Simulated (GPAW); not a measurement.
# 1T-SrBr2 monolayer: work function by functional and basis, part 2 of 2

Aim: the work function of both faces of 1T-SrBr2 monolayer, and its spread over functionals and bases. Where a layer proves gapped, the work function hangs on where the smearing puts the Fermi level, and the band edges take its place.

GPAW 26.7.0; GPAW, PAW setups; layer in a repeated cell with vacuum, relaxation of atoms and in-plane cell (the session's first sound run).

So far, upper work function (eV): step 3 (the slab's potential, PBE, GPAW) 5.09; step 6 (self-consistent run: xc = "vdW-DF2", GPAW, PAW setups, GPAW) 5.19; step 7 (OptPBE vdW: xc = "optPBE-vdW", GPAW, PAW setups, GPAW) 5.16; step 8 (self-consistent run: xc = "revPBE") 4.99; step 9 (real-space grid: mode = "fd", PBE, GPAW) 5.10.

### 10. Atomic orbitals: mode = "lcao"

Atom-centred orbitals end a few angstrom from the surface, which tests how much the density's tail matters.

run.py

```python
import json
import numpy as np
from ase import Atoms
from gpaw import GPAW

slab = Atoms(
    ['Br', 'Sr', 'Br'],
    positions=[
        [2.31036, 1.33389, 8.00000],
        [0.00000, 0.00000, 9.55736],
        [-0.00000, 2.66777, 11.11472]],
    cell=[[4.62072, -0.0, 0.0], [-2.31036, 4.00167, 0.0], [0.0, 0.0, 19.1147]],
    pbc=[True, True, False])

slab.calc = GPAW(mode='lcao', basis='dzp', h=0.18, xc='PBE', kpts={'size': (9, 9, 1), 'gamma': True},
                 occupations={'name': 'fermi-dirac', 'width': 0.05}, nbands='120%',
                 convergence={'density': 1e-05}, maxiter=200,
                 poissonsolver={'dipolelayer': 'xy'},
                 symmetry={'tolerance': 1e-3}, txt='slab.txt')
result = {}
energy = slab.get_potential_energy()
fermi = slab.calc.get_fermi_level()
v = slab.calc.get_electrostatic_potential().mean((0, 1)) - fermi
n = slab.calc.get_pseudo_density().mean((0, 1))
L = slab.cell[2, 2]
z = np.arange(len(v)) * L / len(v)
low, high = slab.positions[:, 2].min(), slab.positions[:, 2].max()
below, above = np.interp([low - 5.8, high + 5.8], z, v)
slopes = [np.interp(x, z, np.gradient(v, z)) for x in (low - 5.8, high + 5.8)]
eps = np.array([[slab.calc.get_eigenvalues(k, s) for k in range(len(slab.calc.get_ibz_k_points()))]
                for s in range(slab.calc.get_number_of_spins())]) - fermi
top, bottom = eps[eps < 0].max(), eps[eps > 0].min()
dipole = slab.get_dipole_moment()[2]
print(f'energy {energy:.4f} eV, Fermi level {fermi:.4f} eV, dipole {dipole:.5f} e A')
print(f'potential 5.8 A off the faces, from the Fermi level: lower {below:.4f} eV, upper {above:.4f} eV')
print(f'slope of the potential there: lower {slopes[0]:.5f}, upper {slopes[1]:.5f} eV/A')
print(f'nearest levels on the mesh: {top:.4f} and {bottom:.4f} eV')
print('magnetic moment', round(slab.get_magnetic_moment(), 3))
result.update(energy=energy, fermi=fermi, dipole=dipole, below=below, above=above, slopes=slopes, edges=[top, bottom],
              z=z.tolist(), v=v.tolist(), n=n.tolist(), positions=slab.positions.tolist(),
              forces=slab.get_forces(apply_constraint=False).tolist(), moments=slab.get_magnetic_moments().tolist())
json.dump(result, open('result.json', 'w'))
```

Launch:

```sh
> OMP_NUM_THREADS=1 OPENBLAS_NUM_THREADS=1 python run.py
```

The job ended after 62 s (1 thread of Arm Neoverse V1, shared host; peak memory 0.36 GiB).

Numbers from this step:

```
levels nearest the Fermi level on the mesh : -2.623, 2.458 eV from the Fermi level
upper work function                        : 4.943 eV
lower work function                        : 4.946 eV
upper ionisation energy                    : 7.566 eV
```

Electrostatic potential energy of an electron (without an applied field's), less the Fermi level, planar mean against z:

```tsv
z (Å)	electrostatic potential energy of an electron (without an applied field's), less the Fermi level, planar mean (eV)
0.0	4.94
0.5	4.95
1.0	4.95
1.5	4.95
2.0	4.95
2.5	4.95
3.0	4.95
3.5	4.95
4.0	4.95
4.5	4.95
5.0	4.94
5.5	4.94
6.0	4.90
6.5	4.69
7.0	3.57
7.5	-1.12
8.0	-7.86
8.5	-4.01
9.0	-4.48
9.5	-9.81
10.0	-5.79
10.5	-3.28
11.0	-7.73
11.5	-3.00
12.0	2.96
12.5	4.56
13.0	4.88
13.5	4.93
14.0	4.94
14.5	4.94
15.0	4.94
15.5	4.94
16.0	4.94
16.5	4.94
17.0	4.94
17.5	4.94
18.0	4.94
18.5	4.94
19.0	4.94
```

The highest filled level lies 2.62 eV under the Fermi level, so the ionisation energy from the upper face is 4.943 + 2.62 = 7.566 eV, against 7.490 eV in the base run.

### 11. All levels side by side

Times are for 1 thread of Arm Neoverse V1, shared host. Results by setting:

```tsv
no.	run	upper ionisation energy (eV)	time	memory (GiB)
1	pw	7.490	31 s	0.24
2	LDA	7.682	30 s	0.22
3	RPBE	7.429	33 s	0.24
4	vdW DF2	7.800	44 s	0.5
5	optPBE vdW	7.682	44 s	0.5
6	revPBE	7.417	32 s	0.24
7	fd	7.490	93 s	0.61
8	lcao	7.566	62 s	0.36
```

### 12. Side by side

Results and costs are gathered.

This step: comparison of work functions, dipole and cost (GPAW 26.7.0).

Ladder, by row:

```tsv
step	code	work function, upper (eV)	work function, lower (eV)	dipole (e Å)	wall time (s)	peak memory (GiB)	threads
pw	GPAW	5.091	5.093	2.11e-4	30.94	0.24	1
LDA	GPAW	5.344	5.346	2.10e-4	29.73	0.22	1
RPBE	GPAW	4.986	4.988	2.11e-4	32.71	0.24	1
vdW-DF2	GPAW	5.194	5.197	2.11e-4	43.62	0.5	1
optPBE-vdW	GPAW	5.157	5.159	2.11e-4	44.42	0.5	1
revPBE	GPAW	4.994	4.997	2.11e-4	32.48	0.24	1
fd	GPAW	5.101	5.103	2.37e-4	92.59	0.61	1
lcao	GPAW	4.943	4.946	2.37e-4	61.53	0.36	1
```

### 13. A changed run

One more run, with changed settings.

This step: GPAW, PAW setups; slab in vacuum (GPAW 26.7.0).

Changes to run.py since step 10:

```diff
@@ -3,3 +3,4 @@
 from ase import Atoms
-from gpaw import GPAW
+from gpaw import GPAW, PW
+from gpaw.external import ConstantElectricField
 
@@ -14,6 +15,7 @@
 
-slab.calc = GPAW(mode='lcao', basis='dzp', h=0.18, xc='PBE', kpts={'size': (9, 9, 1), 'gamma': True},
-                 occupations={'name': 'fermi-dirac', 'width': 0.05}, nbands='120%',
-                 convergence={'density': 1e-05}, maxiter=200,
+slab.calc = GPAW(mode=PW(400), xc='PBE', kpts={'size': (9, 9, 1), 'gamma': True},
+                 occupations={'name': 'fermi-dirac', 'width': 0.05}, nbands='160%',
+                 convergence={'density': 1e-05}, maxiter=50,
                  poissonsolver={'dipolelayer': 'xy'},
+                 external=ConstantElectricField(3.0, [0, 0, 1]),
                  symmetry={'tolerance': 1e-3}, txt='slab.txt')
```

The job ended after 5.1 min (1 thread; peak memory 0.34 GiB).

The run finished. A setting was moved off its sound value on purpose, so it serves as a test and not as the result.

The fault put into the input: a field far too strong (field = 3.0).

The two runs compared:

```tsv
quantity	this run	sound run	difference
dipole along the normal (e·Å)	2.5538	2.106e-4	2.55
```

One result that differs is the dipole along the normal, 2.55 e·Å against 2.1e-4 e·Å.

### 14. Results

```json
{
  "work function, both faces (Fermi level placed in the gap by the smearing)": "5.09 eV",
  "ionisation energy from the upper face (highest filled level on the mesh)": "7.49 eV",
  "electron affinity from the upper face (lowest empty Kohn-Sham level on the mesh)": "2.49 eV",
  "dipole along the normal": "2.1e-4 e Å"
}
```

**Reading.** With plane waves and PBE the ionisation energy from the upper face is 7.49 eV and the Kohn-Sham electron affinity 2.49 eV. The levels nearest the Fermi level on the mesh lie 5.00 eV apart, so the slab is gapped there: the smearing puts the Fermi level inside the gap, and from either face the ionisation energy is the work function plus 2.4 eV. Both are Kohn-Sham levels on the mesh, and semilocal gaps are too small, so the affinity tends to come out too large and the ionisation energy too small. Work functions of a gapped slab move with the place of the Fermi level in the gap; over the runs without a planted fault the highest filled level on the mesh lies 7.42 (revPBE) to 7.80 eV (vdW-DF2) under the upper vacuum level. The starting lattice was a guess from atomic radii; the relaxation moved it by 9 %. The small printed dipole stands for a step of -2.1 meV from the lower to the upper face, and the probes find -2.3 meV; values this small are near the numerical noise of both. The layer's cell and atoms come from the relaxation; spin-orbit coupling and temperature are left out.

[Logs are printed without paths, hosts, clocks, repeated set-up lines and the standing remarks that a program may print on its own settings, such as how far it seeks lower states.]

[Hosts, paths, dates, database ids (printed as entryN), source tags and the programs' standing remarks are cut or masked in the printed files.]
